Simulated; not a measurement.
Computed results, one entry a study.

```
Na3Y (built on the sites of a database entry of Li3Bi): relaxing the cell for a 
1.0
     0.00000    4.05898    4.05898
     4.05898    0.00000    4.05898
     4.05898    4.05898    0.00000
Na Y
3 1
Direct
  0.75000 0.75000 0.75000
  0.50000 0.50000 0.50000
  0.25000 0.25000 0.25000
  0.00000 0.00000 0.00000
# method: DFT PBEsol, scalar-relativistic, plane waves, PAW
# program: unnamed code
# settings of one run: cutoff 420 eV, 8×8×8 k-mesh, Methfessel-Paxton occupations, smearing width 0.15 eV
# cost: 3 runs, 9.7 s in all on 4 threads of Arm Neoverse V1, shared host (the runs of this entry)
# notes: The structure was built from a prototype and need not be the compound’s stable phase. The starting cell was built on a prototype and not taken from a measurement, so the phase need not exist.
# space group after relaxation (within 0.01 Å): Fm-3m
# lattice constant a: 8.118 Å
# lattice constant b: 8.118 Å
# lattice constant c: 8.118 Å
# volume per atom: 33.4 Å³
```

[Logs are printed without paths, hosts, clocks, repeated set-up lines and the standing remarks that a program may print on its own settings, such as how far it seeks lower states.]

[Hosts, paths, dates, database ids (printed as entryN), source tags and the programs' standing remarks are cut or masked in the printed files.]
